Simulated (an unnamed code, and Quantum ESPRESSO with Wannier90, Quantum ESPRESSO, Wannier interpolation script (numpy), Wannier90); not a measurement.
# Do two codes agree on the Hall response of 2H RuCl2 monolayer?

The same cell of 2H RuCl2 monolayer goes through two programs. Which numbers are robust?

Calculated with the unnamed code, and Quantum ESPRESSO with Wannier90; PBE with U = 2 eV on Ru, plane waves, spinors with spin–orbit coupling; Wannier interpolation.

### 1. The structure

The cell holds 3 atoms: 1 Ru and 2 Cl. Its edges and angles: a = 3.160 Å, b = 3.160 Å, c = 16.210 Å, α = 90.0°, β = 90.0°, γ = 120.0°. own sheet built from covalent radii, 13 A of vacuum; start for a relaxation. Vacuum lies along c.

 

### 2. Coarse relaxation

The built sheet is only a guess, so atoms and in-plane cell are relaxed first, cheaply: no spin–orbit coupling and a coarse mesh. The height of the cell is held.

input.yaml reads:

```yaml
crystal:
  lattice:
    - [3.15952, 0.0, 0.0]
    - [-1.57976, 2.736225, 0.0]
    - [0.0, 0.0, 16.21]
  atoms:
    - { symbol: Ru, position: [0.0, 0.0, 0.5], spin: 2.0 }
    - { symbol: Cl, position: [0.33333333, 0.66666667, 0.5990763] }
    - { symbol: Cl, position: [0.33333333, 0.66666667, 0.4009237] }
magnetization:
  spin_polarized: true
kpoints:
  mp_grid: { grid: [6, 6, 1] }
scf:
  occupations: { method: fermi_dirac, width: 0.05 }
  max_iter: 100
hamiltonian:
  xc: pbe
  hubbard: { sites: [{ species: Ru, l: d, u_eff: 2.0 }] }
relax:
  adjacent_minimum: "off"
  f_tol: 0.05
  max_steps: 40
  cell: { fix: [c, alpha, beta] }
```

Launch:

```console
dft run input.yaml --threads 4 --pin off --max-ram 10240MiB --backend cpu --events-out ev --progress --plain --runs-dir out
```

Numbers of over 12 decimals in the logs are rounded to 6 here.

Output:

```text
Ru: projections on atomic orbitals take those of the free atom [Ar 3d10] 4s2 4p6 4d7 5s1, of charge +0.00 (hamiltonian.pseudopotentials.projection_atoms); the dataset's partial waves leave at most 8.1e-6 of an orbital's norm unspanned inside its sphere
[...]
cell:  # Å, volume = 178.9609 Å³
    - [3.570444, 0, 0.0]
    - [-1.785222, 3.092095, 0.0]
    - [0.0, 0.0, 16.21]
  atoms:
    - { symbol: Ru, position: [3.700743442989876e-17, 3.289549685743083e-17, 0.5] }
    - { symbol: Cl, position: [0.333333, 0.666667, 0.599699] }
    - { symbol: Cl, position: [0.333333, 0.666667, 0.400301] }
[key lines of the parts left out:]
SCF converged after 9 iterations
Magnetization: 3.9985 μB (16.9993 up, 13.0007 down)
Free energy (F): -8036.342435 eV
Fermi energy:    -1.455696 eV
P = ⅓ Tr σ = 0.0355 GPa (0.355 kbar)
```

It took 11 s on 4 threads of Arm Neoverse V1, shared host; peak memory 0.46 GiB; 42 s of CPU time.

The steps of the relaxation:

```csv
step,energy less that of the first step (eV),largest force component (eV/Å),pressure (GPa),volume (Å³)
1,0.0000,2.0804,8.42,140.14
2,-0.6637,0.2836,2.10,154.47
3,-0.7806,0.2305,0.85,168.80
4,-0.8030,0.0653,-0.21,178.03
5,-0.8041,0.0057,0.01,176.56
6*,-0.8163,0.0064,0.15,176.56
7,-0.8178,0.0160,0.04,178.96
8*,-0.8179,0.0160,0.04,178.96
```

Relaxation steps marked * repeat the geometry before them on a plane-wave basis chosen anew for their cell, so energy and pressure can jump there.

The run keeps the 12 symmetry operations that it works with, so distortions that break them were not tested.

```csv
cell as run,before,after,change
a (Å),3.160,3.570,+13.0 %
b (Å),3.160,3.570,+13.0 %
```

The atoms that moved most (Å, along periodic axes as changes of fractional coordinates times the final cell, across vacuum about the mean position):

```csv
atom,dx,dy,dz,length
Cl2,0.000,0.000,0.010,0.010
Cl3,0.000,0.000,-0.010,0.010
```

The relaxed structure:

```xyz
3
Lattice="3.5704 0.0000 0.0000 -1.7852 3.0921 0.0000 0.0000 0.0000 16.2100" Properties=species:S:1:pos:R:3
Ru    0.0000    0.0000    8.1050
Cl    0.0000    2.0614    9.7211
Cl    0.0000    2.0614    6.4889
```

### 3. Relaxation

A finer mesh and a tighter force limit carry the relaxation on; a new start also renews the basis for the changed cell.

input.yaml, the sections that differ from step 2:

```yaml
crystal:
  lattice:
    - [3.5704442185, 0.0, 0.0]
    - [-1.7852221093, 3.092095396, 0.0]
    - [0.0, 0.0, 16.21]
  atoms:
    - { symbol: Ru, position: [0.0, 0.0, 0.5], spin: 2.0 }
    - { symbol: Cl, position: [0.3333333333, 0.6666666667, 0.599699195] }
    - { symbol: Cl, position: [0.3333333333, 0.6666666667, 0.400300805] }
kpoints:
  mp_grid: { grid: [8, 8, 1] }
relax:
  adjacent_minimum: "off"
  f_tol: 0.01
  max_steps: 60
  cell: { fix: [c, alpha, beta] }
# magnetization, scf, hamiltonian: as in step 2
```

Output:

```text
[...]
Crystal: 3 atoms, lattice volume = 178.961 Å³
Basis set: ecut = 420 eV, 3457 PW (Γ), exchange–correlation on 48×48×240 points (8 copies of the dense FFT grid, shifted against one another)
Bands: 20, of which v1, the nominal top of the filled ones, is band 15 counted from 1 (14 counted from 0)
Symmetry: 12 space group operations
[...]
--- Relaxed structure (3 steps of the walk, 3 accepted, 1 SCFs on fresh bases) ---
[...]
cell:  # Å, volume = 178.6915 Å³
    - [3.567756, 2.8845899132498124e-11, 0]
    - [-1.783878, 3.089767, 0]
    - [0, 0, 16.21]
  atoms:
    - { symbol: Ru, position: [0, -2.878355989888598e-17, 0.5] }
    - { symbol: Cl, position: [0.333333, 0.666667, 0.599891] }
    - { symbol: Cl, position: [0.333333, 0.666667, 0.400109] }
[key lines of the parts left out:]
SCF converged after 8 iterations
Magnetization: 3.9996 μB (16.9998 up, 13.0002 down)
Free energy (F): -8036.344113 eV
Fermi energy:    -1.397334 eV
P = ⅓ Tr σ = -0.0078 GPa (-0.078 kbar)
```

Wall time 9.8 s (4 threads); peak memory 0.47 GiB; 36 s of CPU time.

Little changed from the start: no atom moved by 0.005 Å and no cell edge by 0.1 %.

The relaxations use PAW potentials, the runs below norm-conserving ones.

### 4. Self-consistent run, the unnamed code

Anomalous and spin Hall currents need spin–orbit coupling here, so the states are spinors from the start. The run fixes the density and the energy scale for the windows of the Wannier step. With the coupling on, the direction of the moments lowers the symmetry and decides which components may be finite. A path through the zone is solved too, as a test for the model.

Starting order: parallel moments, majority spin along (0.00, 0.00, 1.00).

input.yaml reads:

```yaml
crystal:
  lattice:
    - [3.5677556323, 0.0, 0.0]
    - [-1.7838778162, 3.0897670121, 0.0]
    - [0.0, 0.0, 16.21]
  atoms:
    - { symbol: Ru, position: [0.0, 0.0, 0.5], spin: 2.0, spin_axis: [0.0, 0.0, 1.0] }
    - { symbol: Cl, position: [0.3333333333, 0.6666666667, 0.5998906419] }
    - { symbol: Cl, position: [0.3333333333, 0.6666666667, 0.4001093581] }
kpoints:
  mp_grid: { grid: [7, 7, 1] }
  band_path:
    path:
      - [0.0, 0.0, 0.0]
      - [0.5, 0.0, 0.0]
      - [0.3333333333, 0.3333333333, 0.0]
      - [0.0, 0.0, 0.0]
    npoints: 15
scf:
  occupations: { method: fermi_dirac, width: 0.05 }
  n_extra_bands: 8
  max_iter: 120
hamiltonian:
  xc: pbe
  pseudopotentials: { kind: nc_fr }
  hubbard: { sites: [{ species: Ru, l: d, u_eff: 2.0 }] }
magnetization:
  noncollinear: true
  spin_orbit: true
basis:
  ecutwfc: 910.0
output:
  write_bands: true
  eigenvalues: true
checkpoint:
  write: ck
```

Output:

```text
Warning: basis.ecutwfc = 910 eV is below the records' recommended 1142.878222 eV, and the density's cutoff is lower with it unless basis.ecutrho_ratio is high enough to keep the records' density cutoff: compare with a run at a higher cutoff
[...]
Crystal: 3 atoms, lattice volume = 178.691 Å³
Basis set: ecut = 910 eV, 11149 PW (Γ)
[...]
k-point 0: bands = [... 26 lower, -2.4198, -2.4064, -2.3565, -2.1351, -0.3011, -0.0902, 0.1997, 0.3389, ... 4 higher]
  k-point 1: bands = [... 26 lower, -2.6135, -2.5732, -2.3102, -2.1510, -0.3636, -0.1348, 0.2566, 0.4764, ... 4 higher]
  k-point 2: bands = [... 26 lower, -2.7791, -2.4694, -2.3182, -1.9437, -0.4350, -0.1409, 0.5208, 0.8118, ... 4 higher]
  k-point 11: bands = [... 26 lower, -2.8450, -2.1517, -1.8841, -1.7591, -0.8845, 0.1564, 0.8920, 1.0889, ... 4 higher]
Occupation matrices written to <dir>
[key lines of the parts left out:]
SCF converged after 22 iterations
Magnetization: |M| = 3.9315 μB,  M = (+0.0000, +0.0000, +3.9315) μB
Free energy (F): -3641.543438 eV
Fermi energy:    -1.364047 eV
```

Wall time 86 s (4 threads); peak memory 2.4 GiB; 5.5 min of CPU time.

This step gave:

```yaml
fermi_energy: -1.364 eV
gap_the_smaller_of_mesh_and_path: 0.365 eV
magnetization: 3.931 μB
```

The run ends ferromagnetic, in the typed pattern.

The cutoff lies under the one recommended for these potentials, to save time; total energies need not be converged at it.

### 5. Topological invariants

The run restarts from the converged density, follows the filled states over planes of the zone, and reads parities where the symmetry of the state allows it.

input.yaml, the sections that differ from step 4:

```yaml
kpoints:
  mp_grid: { grid: [7, 7, 1] }
checkpoint:
  read: ck
output:
  topological_invariants: true
# crystal, scf, hamiltonian, magnetization, basis: as in step 4
```

Output:

```text
[...]
Crystal: 3 atoms, lattice volume = 178.691 Å³
Basis set: ecut = 910 eV, 11149 PW (Γ)
Bands: 38, of which v1, the nominal top of the filled ones, is band 30 counted from 1 (29 counted from 0)
Symmetry: 6 space group operations + 6 with time reversal
[...]
k-points: 12 of 49 (time reversal used)
[...]
the run has no time-reversal symmetry; each plane has a Chern number C
  bands 30 and 31 are separated throughout the plane, as estimated from the states at the SCF's k-points
  smallest direct gap kept (no minimum is searched for): 0.3657 eV, known to 2.1e-3 eV, at k = (0.3319, 0.3319, 0.0000) in reciprocal vectors
  plane       C
  k3 = 0      0
[key lines of the parts left out:]
Converged-ψ floor refinement (derivative, response, wavefunction or occupation consumer): ⟨swp⟩=9.4  Hψ=2403  notcnv=0
SCF converged after 3 iterations
Magnetization: |M| = 3.9315 μB,  M = (+0.0000, -0.0000, +3.9315) μB
Free energy (F): -3641.543438 eV
Fermi energy:    -1.364095 eV
```

Run time: 84 s. Hardware: 4 threads; peak memory 2 GiB.

Planes of the zone:

```csv
normal,place,result
b3,centre,Chern number 0
```

All planes carry Chern number 0, so the filled bands give no quantised Hall current.

### 6. Overlaps and projections

The dense sums are done on a tight-binding model made from this coarse mesh. The frozen window covers the Fermi energy, where the model has to be best; the outer window reaches high to give the trial orbitals states to project on.

Trial orbitals: Ru 5s, Ru 4d, Cl 3s and Cl 3p (28 spinor functions). The windows are counted from -1.45 eV, midway between the highest filled and the lowest empty state of the run before: outer to 11.1 eV above it, frozen to 3.1 eV.

input.yaml: that of step 5 with these lines changed.

```diff
@@ -26,3 +26,12 @@
   read: ck
+  post_process_only: true
 output:
-  topological_invariants: true
+  wannier:
+    kmesh: [5, 5, 1]
+    projections:
+      - { species: Ru, l: s, shell: 5 }
+      - { species: Ru, l: d, shell: 4 }
+      - { species: Cl, l: s, shell: 3 }
+      - { species: Cl, l: p, shell: 3 }
+    seedname: w
+    disentanglement: { window: [-17.18, 9.61], frozen_window: [-17.18, 1.66] }
```

Output:

```text
[...]
davidson cushion auto → off  (block headroom 8 ≥ Hubbard manifold empty extent 3; pin scf.eigensolver.cushion to override)
Crystal: 3 atoms, lattice volume = 178.691 Å³
Basis set: ecut = 910 eV, 11149 PW (Γ)
Bands: 38, of which v1, the nominal top of the filled ones, is band 30 counted from 1 (29 counted from 0)
Symmetry: 6 space group operations + 6 with time reversal
[...]
--- Band table (eV; the first three rows and the last of 12) ---
  k-point 0: bands = [... 26 lower, -2.4198, -2.4064, -2.3565, -2.1351, -0.3011, -0.0902, 0.1997, 0.3389, ... 4 higher]
  k-point 1: bands = [... 26 lower, -2.6135, -2.5732, -2.3102, -2.1510, -0.3636, -0.1348, 0.2566, 0.4764, ... 4 higher]
  k-point 2: bands = [... 26 lower, -2.7791, -2.4694, -2.3182, -1.9437, -0.4350, -0.1409, 0.5208, 0.8118, ... 4 higher]
  k-point 11: bands = [... 26 lower, -2.8450, -2.1517, -1.8841, -1.7591, -0.8845, 0.1564, 0.8920, 1.0889, ... 4 higher]
[key lines of the parts left out:]
Magnetization: |M| = 3.9315 μB,  M = (+0.0000, -0.0000, +3.9315) μB
Free energy (F): -3641.543438 eV
Fermi energy:    -1.364047 eV
```

Elapsed: 71 s, on 4 threads; peak memory 1.8 GiB; 4.6 min of CPU time.

The run warns that some states missed the solver's threshold; the test on the path below shows whether that reached the model.

The run wrote the overlaps, projections and energies for the next step.

### 7. Berry-phase sums

The Berry curvature peaks sharply where spin–orbit coupling splits states near the Fermi energy, so the sum is repeated on finer meshes, and a temperature smooths the occupation step.

A script picks the subspace from the projections, lowers the spread by a short descent, and takes spin and orbital operators from the orthonormalised projections. Pairs of states closer than 0.02 eV are damped in the spin and orbital sums (the key broadening serves the optics alone). Meshes are rounded to multiples of the Wannier mesh, and the results are averaged over the point group, which imposes its zeros and equalities. The tops of the windows are set anew from the energies on the Wannier mesh. The cell holds 16.2 Å along the normal, vacuum included. Logs give S/cm of that cell; tables and results give the sheet's conductance, and components with a current or field along the normal have no meaning. The axis is that of the majority spin, which the programs print as a positive magnetization.

berry.in reads:

```
seed = w
model = projections
fermi_energy = -1.44936
temperature = 300
threads = 4
moments = 0.000 0.000 2.692  0.000 -0.000 0.279  0.000 0.000 0.279
meshes = 55 55 1  115 115 1  170 170 1
reduce_mesh = true
outer_window = -17.18 9.29
frozen_window = -17.18 1.73
subspace_iterations = 15
spread_steps = 150
start = atomic
broadening = 0.2
plane = -0.5 -0.5 -0.0  1 0 0  0 1 0
plane_points = 61
tight_binding_limit = true
bands_file = bands.tsv
path = 0 0 0  0.5 0 0  0.33333333 0.33333333 0  0 0 0
check_window = 1.68
```

Launch:

```console
python berry.py berry.in
```

Output:

```text
Wannier interpolation of Berry-phase quantities

 bands 55, functions 28, k-points 25 (5 5 1), neighbours 8
 states in the outer window: 43 to 46; frozen: 26 to 27
 subspace: Omega_I = 27.6374 A^2 after 15 iterations; least singular value of the projections 4.20e-01; spread descent 150 steps; share on the trial orbitals 0.9917
 total spread 32.0837 A^2
   n      centre (A)                     spread (A^2)
   1    0.0000    0.0156    8.1050     2.9342
   2    0.0001    0.0527    8.1050     2.7774
   3    0.0000   -0.0003    8.1050     0.9865
   4    0.0001   -0.0017    8.1050     1.1376
   5    0.0000    0.0051    8.1050     0.8905
   6    0.0000   -0.0006    8.1050     1.0596
[...]
sums are averaged over 12 operations of the point group (6 with time reversal)

 bands on the path within 1.68 eV of the Fermi level: miss against the run's own, r.m.s. 4.4 meV, largest 24 meV (556 levels)
 model ready after 4 s

 anomalous Hall conductivity at the Fermi level (S/cm)
   mesh            T = 0: yz          zx          xy    |  T: yz          zx          xy       seconds   points summed
   55   55    1          0.0         0.0         0.0  |         0.0         0.0         0.0       1.3      3025
  115  115    1          0.0         0.0        -0.3  |         0.0         0.0        -0.3       1.1      2500
  170  170    1          0.0         0.0        -0.3  |         0.0         0.0        -0.3       2.2      5250
 mesh 55 55 1: spin Hall z:xy x:yz y:zx      -3.4      -1.4      -5.0; orbital     -87.9     -33.5      96.6; Nernst   0.000   0.000   0.000
 mesh 115 115 1: spin Hall z:xy x:yz y:zx      -3.5      -1.4      -5.0; orbital     -87.8     -33.5      96.6; Nernst   0.000   0.000   0.000
 mesh 170 170 1: spin Hall z:xy x:yz y:zx      -3.5      -1.4      -5.0; orbital     -87.8     -33.5      96.6; Nernst   0.000   0.000   0.000
 without the off-diagonal position elements, mesh 115 115 1, at T:         0.0         0.0        -0.5
 largest part removed by the averaging on the shifted mesh 55 55 1 (noise of model and mesh): ahc 0, shc 0, ohc 0

 at the Fermi level, T = 300 K: states below 22.000, density of states 0.000 /eV a cell
[...]
plasma energies xx yy zz (eV):    0.010    0.010    0.000
 spin moment of the model (muB):    0.000    0.000    3.924
 orbital moment about the atoms (muB):   0.0000   0.0000   0.1323
 spin Hall conductivity ((hbar/e) S/cm); rows current, columns field
   x         0.0        0.0        0.0
             0.0        0.0       -1.4
             0.0        5.0        0.0
   y         0.0        0.0        1.4
             0.0        0.0        0.0
            -5.0        0.0        0.0
   z         0.0       -3.5        0.0
             3.5        0.0        0.0
             0.0        0.0        0.0
 orbital (atom-centred) Hall conductivity ((hbar/e) S/cm); rows current, columns field
   x         0.0        0.0        0.0
             0.0        0.0      -33.5
             0.0      -96.6        0.0
   y         0.0        0.0       33.5
             0.0        0.0        0.0
            96.6        0.0        0.0
   z         0.0      -87.8        0.0
            87.8        0.0        0.0
             0.0        0.0        0.0
[...]
curvature map on 61 x 61 points: largest |Omega| x y z (A^2)        0.0        0.0       51.5

 done after 11 s
```

It took 11 s on 4 threads; peak memory 0.13 GiB.

The model follows the run's bands within 1.68 eV of the Fermi energy to 4.4 meV r.m.s. and 24 meV at worst, inside the 50 and 400 meV that were set as limits.

On the meshes from coarse to fine the Hall conductance at 300 K reads 0.000, -0.001 and -0.001 e²/h. The value is small.

On the meshes from coarse to fine the spin Hall component z:xy at 300 K reads -0.014, -0.015 and -0.015 (hbar/e) e²/h. The value is small.

T = 300 K, mesh [170, 170, 1]. Anomalous Hall conductivity, xy against shift of the Fermi energy, zero at the neutral filling:

```csv
shift of the Fermi energy (eV),"anomalous Hall conductivity, xy (e²/h)"
-1.50,-0.202
-1.40,-0.027
-1.35,0.033
-1.25,0.003
-1.20,-0.152
-1.10,-0.919
-1.00,-2.02
-0.95,-2.38
-0.85,-2.41
-0.75,-2.52
-0.70,-1.97
-0.60,-0.782
-0.55,-0.453
-0.45,-0.727
-0.35,-0.85
-0.30,-0.413
-0.20,-0.056
-0.10,-0.003
-0.05,-0.002
0.00,-0.001
0.05,-0.002
0.10,-0.003
0.20,-0.052
0.30,-0.169
0.35,-0.203
0.45,-0.186
0.55,-0.134
0.60,-0.114
0.70,-0.082
0.75,-0.068
0.85,-0.05
0.95,-0.099
1.00,-0.262
1.10,-0.873
1.20,-0.931
1.25,-0.716
1.35,-0.111
1.40,0.008
1.50,0.066
```

T = 300 K, mesh [170, 170, 1]. The spin Hall conductivity, z:xy by shift of the Fermi energy, zero at the neutral filling:

shift of the Fermi energy (eV), spin Hall conductivity, z:xy ((hbar/e) e²/h) and a bar from the least value:
```
    -1.50      0.081 #############
    -1.40      0.003 ###########
    -1.30     -0.033 ###########
    -1.20      0.039 ############
    -1.10      0.347 ####################
    -1.00      0.755 ##############################
    -0.90      0.761 ##############################
    -0.80      0.478 #######################
    -0.65      0.016 ############
    -0.55     -0.197 #######
    -0.45      0.120 ##############
    -0.35      0.304 ###################
    -0.25     -0.021 ###########
    -0.15     -0.020 ###########
    -0.05     -0.015 ###########
     0.00     -0.015 ###########
     0.05     -0.015 ###########
     0.15     -0.020 ###########
     0.25     -0.065 ##########
     0.35     -0.105 #########
     0.45     -0.095 #########
     0.55     -0.069 ##########
     0.65     -0.051 ##########
     0.80     -0.033 ###########
     0.90     -0.034 ###########
     1.00     -0.137 ########
     1.10     -0.435 #
     1.20     -0.467 
     1.30     -0.201 ######
     1.40     -0.019 ###########
     1.50      0.006 ############
```

(Continued in part 2 of 2.)

[Logs and program files are shortened in this print: banners, set-up blocks, solver, clock and traceback lines can be left out without a mark of their own.]

[Logs are printed without paths, hosts, clocks, repeated set-up lines and the standing remarks that a program may print on its own settings, such as how far it seeks lower states.]

[Hosts, paths, dates, database ids (printed as entryN), source tags and the programs' standing remarks are cut or masked in the printed files.]

[Where a cell is said to come from a database of computed structures, the database is the Materials Project.]

[Lattice constants of own cells that a recipe calls measured were typed without a cited source.]

[This study's Quantum ESPRESSO runs used version 7.5.]
